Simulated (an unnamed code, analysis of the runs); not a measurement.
# Scatterers in a linear Ag chain, part 3 of 6

Which defect blocks the current most, and in which spin?

unnamed code; DFT LDA, plane waves, PAW; relaxation of a chain's period (the session's first sound run).

So far. Step 3 (Bands of the perfect wire): At the computed energy nearest the Fermi level there are 1 channel a spin, and the thermal average gives 1.000 G₀. Step 4 (Relaxation of the scattering region, 14 atoms, spin …): The largest force component on a free atom ends at 0.007 eV/Å, under the limit of 0.03. The first S ends nearest to S at 1.99 Å and Ag at 2.37 Å.

**5. Transmission between the leads, 14 atoms, defect SS set into the chain**

This step: DFT LDA, plane waves, PAW; transmission of a junction in a chain (unnamed code).

The cell is now read as a scatterer between two semi-infinite leads, named by two sites one period apart. The scattering states in its self-consistent potential are matched to the leads' states at each energy. One point across is taken, as for a wire in vacuum.

Input file input.yaml:

```yaml
crystal:
  lattice:
    - [7.5, 0.0, 0.0]
    - [0.0, 7.5, 0.0]
    - [0.0, 0.0, 34.5814161237]
  atoms:
    - { symbol: Ag, position: [0.5, 0.5, 0.0] }
    - { symbol: Ag, position: [0.5, 0.5, 0.073566527] }
    - { symbol: Ag, position: [0.5, 0.5, 0.147133054] }
    - { symbol: Ag, position: [0.5, 0.5, 0.22069958] }
    - { symbol: Ag, position: [0.496981442, 0.5, 0.2984614658] }
    - { symbol: Ag, position: [0.5211286451, 0.5, 0.376067499] }
    - { symbol: Ag, position: [0.5055661341, 0.5, 0.4534959076] }
    - { symbol: Ag, position: [0.4932613306, 0.5, 0.6240267421] }
    - { symbol: Ag, position: [0.4787916206, 0.5, 0.7013993447] }
    - { symbol: Ag, position: [0.5, 0.5, 0.77930042] }
    - { symbol: Ag, position: [0.5, 0.5, 0.852866946] }
    - { symbol: Ag, position: [0.5, 0.5, 0.926433473] }
    - { symbol: S, position: [0.5964746911, 0.5, 0.5191424271] }
    - { symbol: S, position: [0.4029330019, 0.5, 0.5583215794] }
kpoints:
  mp_grid: { grid: [1, 1, 4] }
scf:
  occupations: { method: fermi_dirac, width: 0.05 }
hamiltonian:
  xc: lda
output:
  transmission:
    e_range: [-2, 2]
    de: 0.035
    kmesh: [1, 1]
    reduced_basis: true
    leads: [[11, 0]]
  dos: { projected: true, e_range: [-4, 3] }
  write_potential: true
  write_density: true
  volumetric_format: npy
  elf: true
```

Started as:

```sh
> dft run input.yaml --threads 4 --pin off --max-ram 8192MiB --backend cpu --events-out ev --progress --plain --runs-dir out
```

Numbers of over 12 decimals in the logs are rounded to 6 here.

What it wrote:

```text
[...]
Crystal: 14 atoms, lattice volume = 1945.205 Å³
Basis set: ecut = 420 eV, 38051 PW (Γ)
Bands: 144, of which v1, the nominal top of the filled ones, is band 120 counted from 1 (119 counted from 0)
Symmetry: 2 space group operations
[...]
k-points: 3 of 4 (time reversal used)
[...]
SCF iter   1: F=—  HF=-91212.092327 eV  |F-HF|=—  |Δ(HF+E_count)|=         —  Δρ=5.90e-3  dr2=3.24e0  ethr=1.77e-3  ⟨swp⟩=8.7  Hψ=1993  notcnv=0  defer=9
[...]
SCF iter  16: F=-91211.939139 eV  HF=-91211.939140 eV  |F-HF|=4.42e-8  |Δ(HF+E_count)|=   2.55e-8  Δρ=1.22e-6  dr2=5.63e-8  ethr=4.17e-11  ⟨swp⟩=14.7  Hψ=1578  notcnv=0
SCF 1 converged in 16 iterations: F = -91211.939139 eV  dr2 = 5.63e-8
[...]
transmission: 44 of 264 steps passed
transmission: 88 of 264 steps passed
[...]
transmission: 264 of 264 steps passed
WARN: The output density's exchange-correlation potential varies sharply where the density is thin. Do not read a vacuum level from v_tot or v_xc, or from such a field of the output density. On a cell that repeats whose density bears no net charge and no dipole along the vacuum's axis use v_es (v_loc + v_h of the components); under efield.dipole_correction with no amplitude use v_es + v_field, which holds any externa [...]
SCF converged after 16 iterations
Free energy (F): -91211.939139 eV
[...]
Internal energy: -91211.813924 eV  (E = F + TS)
E sigma→0 (E₀):  -91211.876532 eV
Entropy (-TS):   -0.125216 eV (-8.944 meV/atom)
Fermi energy:    -2.978253 eV
[...]
--- Band table (eV) ---
  k-point 0: bands = [... 116 lower, -3.6905, -3.6549, -3.2175, -3.0573, -2.9890, -2.4341, -1.9995, -1.1399, ... 20 higher]
  k-point 1: bands = [... 116 lower, -3.7640, -3.5701, -3.3040, -2.9890, -2.9634, -2.5158, -1.9194, -1.2115, ... 20 higher]
  k-point 2: bands = [... 116 lower, -3.8321, -3.4920, -3.3921, -2.9890, -2.8763, -2.6041, -1.8419, -1.2854, ... 20 higher]
--- Transmission ---
  basis      : 497 plane waves across, 44 finite elements along
  points     : 1, standing for a mesh of 1 x 1
[...]
crystal 0  : Ag1, at the sites [11, 0], period 2.5440 Å, over 17.81 Å; its Hamiltonian steps by up to 22.5 meV
[...]
filled         : 0.9 meV under the level at which it is neutral
    channels       : 1.000000e0 a spin
[...]
junction   : crystal 0 to crystal 0, 0.57 to 32.61 Å
    transmission   : 4.663970e-1 a spin
    error estimate : 7.192699e-5 a spin from the reduction of the transverse basis, at the most 4.072143e-4 at -0.845000 eV
    conductance    : 6.3819e13 S/m² at 300 K (6.3768e13 on every other energy)
    error estimate : 0.1 % from the energy spacing and 0.0 % from band edges of the leads and from resonances (wavevectors taken as independent; lower de), 0.0 % from the reduction of the transverse basis, 5.5 % from the steps of its leads' Hamiltonians or their offsets (lay more layers), 0.1 % from the distance to neutral
    resistance     : 8.4096e-3 Ω µm² beyond half of each lead's own
```

The job ended after 72 s (4 threads of Arm Neoverse V2, shared host; peak memory 3.1 GiB).

This step gave:

- energy at zero smearing: -91211.8765 eV
- transmission at the energy nearest the Fermi level, one spin: 0.4664
- step of the lead's Hamiltonian: 22.5 meV
- conductance of the junction: 0.4633 G₀

The transmission, one spin by energy, zero at the Fermi level:

| energy (eV) | transmission, one spin |
| --- | --- |
| -2.000 | 0.368 |
| -1.790 | 0.0142 |
| -1.615 | 2.1e-4 |
| -1.405 | 0 |
| -1.195 | 0 |
| -0.985 | 0.299 |
| -0.810 | 0.974 |
| -0.600 | 0.812 |
| -0.390 | 0.648 |
| -0.215 | 0.574 |
| -0.005 | 0.466 |
| 0.205 | 0.349 |
| 0.415 | 0.256 |
| 0.590 | 0.203 |
| 0.800 | 0.162 |
| 1.010 | 0.137 |
| 1.185 | 0.123 |
| 1.395 | 0.110 |
| 1.605 | 0.0999 |
| 1.815 | 0.0899 |

Open channels of the lead, one spin against energy, zero at the Fermi level:

energy (eV), open channels of the lead, one spin and a bar:
```
   -2.000       3.00 ##############################
   -1.790       3.00 ##############################
   -1.615       1.00 ##########
   -1.405       0.00 
   -1.195       0.00 
   -0.985       1.00 ##########
   -0.810       1.00 ##########
   -0.600       1.00 ##########
   -0.390       1.00 ##########
   -0.215       1.00 ##########
   -0.005       1.00 ##########
    0.205       1.00 ##########
    0.415       1.00 ##########
    0.590       1.00 ##########
    0.800       1.00 ##########
    1.010       1.00 ##########
    1.185       1.00 ##########
    1.395       1.00 ##########
    1.605       1.00 ##########
    1.815       1.00 ##########
```

Projected DOS an atom over height of the atomic layer and energy from the Fermi level. Layers: Ag Ag Ag Ag Ag Ag Ag S S Ag Ag Ag Ag Ag (hydrogen named only where alone); broadened by a Gaussian of 0.15 eV, since few k-points sample the long cell.

Values in states/eV, 22 rows by 14 columns, each cell a mean:
```
 0.1  0.1  0.0  0.1  0.1  0.0  0.1  0.0  0.0  0.1  0.0  0.1  0.1  0.0
 0.5  0.4  0.0  0.5  0.4  0.0  0.4  0.1  0.1  0.4  0.0  0.4  0.5  0.0
 0.3  0.3  0.0  0.3  0.3  0.0  0.2  0.1  0.1  0.2  0.0  0.3  0.3  0.0
 0.2  0.2  0.4  0.1  0.5  0.1  0.2  0.1  0.1  0.2  0.1  0.4  0.1  0.4
 0.3  0.3  0.5  0.1  0.7  0.2  0.3  0.3  0.3  0.3  0.2  0.6  0.1  0.5
 0.3  0.3  0.3  0.3  0.4  0.4  0.3  1.7  1.7  0.3  0.5  0.4  0.3  0.4
 0.4  0.4  0.3  0.5  0.3  0.6  0.4  2.1  2.1  0.4  0.7  0.3  0.5  0.3
 0.5  0.5  0.4  0.6  0.3  0.9  0.3  0.6  0.6  0.3  1.0  0.3  0.6  0.4
 0.6  0.6  0.7  0.6  0.8  1.1  0.6  0.7  0.7  0.7  1.1  0.7  0.5  0.7
 1.0  1.0  1.0  1.1  1.2  1.3  1.0  0.8  0.8  1.0  1.2  1.2  1.1  0.9
 1.2  1.2  1.2  1.1  0.8  0.7  0.4  0.3  0.3  0.4  0.7  1.0  1.3  1.2
 1.2  1.1  0.9  0.6  0.3  0.1  0.0  0.0  0.0  0.1  0.2  0.5  0.9  1.1
 2.4  2.5  2.5  1.9  1.0  0.5  0.1  0.0  0.0  0.2  0.7  1.7  2.5  2.6
 2.2  2.5  2.9  3.1  2.6  2.4  0.8  0.2  0.2  0.8  2.2  3.0  3.2  2.4
 3.3  3.0  3.0  3.7  3.5  7.2  1.9  0.5  0.5  1.8  6.6  3.1  3.4  2.8
 7.3  6.7  6.3  8.8  5.2 12.3  2.0  0.8  0.7  2.4 12.6  5.0  8.1  6.0
 8.1  8.2  7.9  8.1  9.9  6.0  2.6  1.1  1.1  2.7  6.4  9.0  7.4  8.2
 3.9  4.6  4.5  3.5  6.0  2.4  8.1  1.2  1.3  8.1  2.8  5.7  3.3  5.1
 2.0  2.0  1.9  2.1  3.7  2.5  9.2  0.8  0.8  9.0  2.4  2.8  1.5  2.2
 2.2  1.9  2.3  2.7  3.1  2.2  4.3  0.5  0.5  4.1  1.9  3.1  2.2  2.0
 2.7  3.1  3.5  2.2  1.8  1.4  3.6  0.6  0.6  3.6  1.5  2.6  3.2  3.2
 2.3  2.1  1.8  1.0  0.8  0.9  2.9  1.7  1.6  2.9  0.8  1.2  1.7  2.2
```
Columns: height of the atomic layer (Å) from 0 to 32.0 (not evenly spaced); rows upwards: energy from the Fermi level (eV) from -3.98 to 1.47.

Valence density in the ca plane at fractional y = 0.500, with atoms of Ag and S within 0.2 Å of it. It is the smooth field of the valence electrons, not physical close to the nuclei.

Ten steps, logarithmic in the rise over the least value, from '0' (0 e/Å³) to '9' (19 e/Å³), each cell a mean:
```
00000000000000000000000000000000000000000000
00000000000000000000000000000000000000000000
00000000000000000000000000000000000000000000
00000000000000000000000000000000000000000000
00000000000000000000000011110000000000000000
00000000000000000000001123321000000000000000
00111100012321100122111334431000001110000011
11244421125664211355422332332100124432111233
12478742247986312688743332332211247874113576
22699962248997423799852334443332269986224899
22689852236886313689742222344343368985225899
11367631123543111466521111342233246763113687
01123210001211000122210001233333223331111344
00001000000000000000000000133332101110000111
00000000000000000000000000012211000000000000
00000000000000000000000000000000000000000000
00000000000000000000000000000000000000000000
00000000000000000000000000000000000000000000
00000000000000000000000000000000000000000000
00000000000000000000000000000000000000000000
```
Columns run along c (16.0 Å, from fractional 0.25 to 0.72 of the cell), rows up along a (7.5 Å). Atoms in or near the plane, at fractional coordinates: Ag at (0.30, 0.50), Ag at (0.38, 0.52), Ag at (0.45, 0.51), Ag at (0.62, 0.49), Ag at (0.70, 0.48), S at (0.52, 0.60), S at (0.56, 0.40).

ELF in the ca plane at fractional y = 0.500, with atoms of Ag and S within 0.2 Å of it. It is the smooth field of the valence electrons, not physical close to the nuclei.

Ten even steps from '0' (0.00) to '9' (0.93), each cell a mean:
```
00000000000000000000000000000000000000000000
00000000000000000000000001110000000000000000
00000000001110000000000023432000000000000010
00000000011111100000000257764100000000001111
11111111111111111111001479986100001100011111
11111111112222111111113689996200011111111222
11122211122332111222225777996200122221112222
11234321124553211344325831475211123432122233
12356532135775212466525851476553235653122455
12478742136885312588633886787786247874223677
12468642135664212577632566785488247864223688
11355531123443211345421234661068335553113566
11223221122222211123221013786467423332112343
11112111112222111111110003899986212221111222
11111111111111111111100003799974101111111122
00011100011111100000000002688752000010011111
00000000000110000000000001356520000000000111
00000000000000000000000000122200000000000000
00000000000000000000000000000000000000000000
00000000000000000000000000000000000000000000
```
Columns run along c (16.0 Å, from fractional 0.25 to 0.72 of the cell), rows up along a (7.5 Å). Atoms in or near the plane, at fractional coordinates: Ag at (0.30, 0.50), Ag at (0.38, 0.52), Ag at (0.45, 0.51), Ag at (0.62, 0.49), Ag at (0.70, 0.48), S at (0.52, 0.60), S at (0.56, 0.40).

Electrostatic potential energy in the ca plane at fractional y = 0.500, with atoms of Ag and S within 0.2 Å of it. With pseudopotentials it is smooth inside the atoms' cores, unlike the true potential.

Values in eV, 11 rows by 16 columns, each cell a mean:
```
  3   3   3   3   3   2   2   2   2   3   3   2   2   2   3   3
  3   2   2   2   2   2   2   2   2   2   3   2   2   2   2   3
  2   2   2   2   2   2   2   1   0  -1   2   2   2   2   2   2
  1  -2   0  -2  -7   0  -2  -3 -15 -29  -1   2  -2  -1   1   0
 -5 -29 -11 -17 -34  -7 -24 -24 -24 -37  -7  -1 -23 -18  -4 -23
-11 -40 -19 -20 -38  -9 -33 -32  -8 -21 -30 -12 -36 -30 -13 -41
 -3 -22  -7  -5 -13  -1 -14 -13   0  -9 -37 -19 -20 -14  -6 -28
  1   0   1   2   1   2   0   0   2  -1 -22  -7  -1   0   1  -2
  2   2   2   2   2   2   2   2   2   2   1   1   2   2   2   2
  3   2   3   3   3   2   2   2   2   3   2   2   2   2   2   3
  3   3   3   3   3   2   2   2   2   3   3   2   2   2   3   3
```
Columns run along c (16.0 Å, from fractional 0.25 to 0.72 of the cell; values clipped at the 3rd and 97th percentile), rows up along a (7.5 Å). Atoms in or near the plane, at fractional coordinates: Ag at (0.30, 0.50), Ag at (0.38, 0.52), Ag at (0.45, 0.51), Ag at (0.62, 0.49), Ag at (0.70, 0.48), S at (0.52, 0.60), S at (0.56, 0.40).

By hand: the program gives 6.3819 × 10^13 S/m² over the cell's cross-section of 56.25 Å² = 5.625 × 10^-19 m², so one cell conducts 3.590 × 10^-5 S. Divided by G0 = 2e²/h = 7.748 × 10^-5 S this is 0.463 G0, a resistance of 27.9 kΩ.

The conductance is 0.463 G₀, with 1 channel a spin open in the lead. The lead's Hamiltonian steps by 22.5 meV, which the program lets pass, though it counts in the error estimate. The largest term of the program's error estimate is 6 %.

**6. Landauer integrals, 14 atoms**

This step: Landauer integrals over the computed T(E), interpolated linearly between its energies (analysis of the runs above).

Conductance and thermopower are moments of T(E) over the thermal window; sliding the window along E stands for a gate that leaves T(E) rigid.

Numbers from this step:

| Item | Value |
| --- | --- |
| conductance at 300 K, interpolated from T(E) | 0.4633 G₀ |
| thermopower at 300 K | 8.908 μV/K |
| Lorenz number over L0 | 0.9946 |

T(E) held rigid; rough near sharp steps of T(E). Conductance at 300 K against shift of the leads' level:

| shift of the leads' level (eV) | conductance at 300 K (G₀) |
| --- | --- |
| -1.15 | 0.00628 |
| -1.05 | 0.0995 |
| -0.95 | 0.588 |
| -0.85 | 0.941 |
| -0.75 | 0.950 |
| -0.65 | 0.868 |
| -0.55 | 0.763 |
| -0.45 | 0.684 |
| -0.40 | 0.655 |
| -0.30 | 0.610 |
| -0.20 | 0.567 |
| -0.10 | 0.518 |
| 0.00 | 0.463 |
| 0.10 | 0.406 |
| 0.20 | 0.352 |
| 0.30 | 0.304 |
| 0.40 | 0.262 |
| 0.50 | 0.228 |
| 0.60 | 0.201 |
| 0.70 | 0.180 |
| 0.80 | 0.162 |
| 0.90 | 0.149 |
| 0.95 | 0.143 |
| 1.05 | 0.133 |
| 1.15 | 0.125 |
| 1.25 | 0.118 |
| 1.35 | 0.113 |
| 1.45 | 0.107 |
| 1.55 | 0.103 |
| 1.65 | 0.0978 |

T(E) held rigid; rough near sharp steps of T(E). Table of thermopower at 300 K by shift of the leads' level:

| shift of the leads' level (eV) | thermopower at 300 K (μV/K) |
| --- | --- |
| -1.15 | -317 |
| -1.05 | -186 |
| -0.95 | -69.9 |
| -0.85 | -9.36 |
| -0.75 | 3.43 |
| -0.65 | 8.66 |
| -0.55 | 9.07 |
| -0.45 | 6.83 |
| -0.40 | 5.86 |
| -0.30 | 5.13 |
| -0.20 | 5.88 |
| -0.10 | 7.36 |
| 0.00 | 8.91 |
| 0.10 | 10.1 |
| 0.20 | 10.8 |
| 0.30 | 10.9 |
| 0.40 | 10.5 |
| 0.50 | 9.76 |
| 0.60 | 8.85 |
| 0.70 | 7.86 |
| 0.80 | 6.89 |
| 0.90 | 5.99 |
| 0.95 | 5.58 |
| 1.05 | 4.86 |
| 1.15 | 4.28 |
| 1.25 | 3.85 |
| 1.35 | 3.57 |
| 1.45 | 3.43 |
| 1.55 | 3.43 |
| 1.65 | 3.54 |

The two levels move by half the bias each and T(E) is held rigid. The current from the zero-bias T(E) by bias:

| bias (V) | current from the zero-bias T(E) (μA) |
| --- | --- |
| 0.000 | 0 |
| 0.100 | 3.59 |
| 0.200 | 7.17 |
| 0.300 | 10.8 |
| 0.400 | 14.3 |
| 0.500 | 17.9 |
| 0.600 | 21.4 |
| 0.700 | 25.0 |
| 0.800 | 28.5 |
| 0.900 | 32.1 |
| 1.000 | 35.7 |
| 1.100 | 39.4 |
| 1.200 | 43.3 |
| 1.300 | 47.3 |
| 1.400 | 51.5 |
| 1.500 | 55.8 |
| 1.600 | 60.1 |
| 1.700 | 64.4 |
| 1.800 | 68.5 |
| 1.900 | 71.9 |
| 2.000 | 74.1 |

By hand, Mott's formula: S = −(π²k²T/3e) d ln T/dE, and π²k²T/3e = 7.33 μV/K × eV at 300 K. The computed T is 0.505 at -0.075 eV and 0.426 at +0.065 eV, so d ln T/dE ≈ -1.22 per eV and S ≈ 8.93 μV/K, against 8.91 from the integrals.

The thermopower is 8.91 μV/K. The Lorenz ratio is 0.99, where the Wiedemann-Franz law gives 1. Moving the level by up to 0.1 eV either way gives 7.4 to 10 μV/K.

(Continued in part 4 of 6.)

[Logs are printed without paths, hosts, clocks, repeated set-up lines and the standing remarks that a program may print on its own settings, such as how far it seeks lower states.]

[Hosts, paths, dates, database ids (printed as entryN), source tags and the programs' standing remarks are cut or masked in the printed files.]
